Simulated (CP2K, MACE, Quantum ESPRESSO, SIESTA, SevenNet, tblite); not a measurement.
# Counterpoise by hand: twisted graphene bilayer, 46.83° (76 atoms), CP2K double zeta, PBE+D3(BJ)

The cell holds 76 atoms (76 C). Recipe: graphene (a = 2.46 Å) under graphene (a = 2.46 Å), bilayer, commensurate cell of 19 unit cells a layer, twist 46.83 deg; facing planes 3.43 Å apart as built; 14 Å of vacuum; minimised with a classical potential.

Calculated with CP2K 2026.2: PBE+D3(BJ); DZVP-UZH, GTH-PBE potentials, 450 Ry; k-points Γ. All runs use one cell and frozen positions; the face is 99.58 Å².

```
                                              run  free energy (eV)
                                       whole cell        -11788.187
                                 lower part alone         -5893.251
                                 upper part alone         -5893.251
lower part, with the upper part's basis functions         -5893.299
upper part, with the lower part's basis functions         -5893.299
```

**Question.** Find the interaction energy per area with and without counterpoise, and the basis set superposition error of each part.

Worked:

Uncorrected: -11788.187 − (-5893.251) − (-5893.251) = -1.685 eV, or -16.9 meV/Å².

The added functions change the lower part by -5893.299 − (-5893.251) = -0.048 eV and the upper part by -5893.299 − (-5893.251) = -0.048 eV, both downwards, as a larger basis should.

Counterpoise: -11788.187 − (-5893.299) − (-5893.299) = -1.589 eV, or -16.0 meV/Å².

A plane-wave run of the same three cells (Quantum ESPRESSO, PBE+D3(BJ); plane waves, SSSP efficiency, 45/360 Ry; k-points Γ), whose basis doesn't follow the atoms, gives -1.574 eV, or -15.8 meV/Å². The uncorrected value lies 1.1 meV/Å² from it and the corrected one 0.2, on the same side.

Limits: the two programs also differ in potentials, and the geometry isn't a DFT minimum.

Measured cost of this study's runs, whether or not they are used above (PBE+D3(BJ), C, k-mesh 1×1×1), on shared hosts:

| program | run | atoms | basis | hardware | runs | wall time |
| --- | --- | --- | --- | --- | --- | --- |
| Quantum ESPRESSO's pw.x | SCF | 76 | – | 4 MPI ranks of Arm Neoverse V1 | 1 | 2.2 min |
| Quantum ESPRESSO's pw.x | SCF | 38 | – | 4 MPI ranks of Arm Neoverse V1 | 2 | 55 to 72 s each |

[Logs are printed without paths, hosts, clocks, repeated set-up lines and the standing remarks that a program may print on its own settings, such as how far it seeks lower states.]

[Hosts, paths, dates, database ids (printed as entryN), source tags and the programs' standing remarks are cut or masked in the printed files.]

[This study's Quantum ESPRESSO runs used version 7.5.]
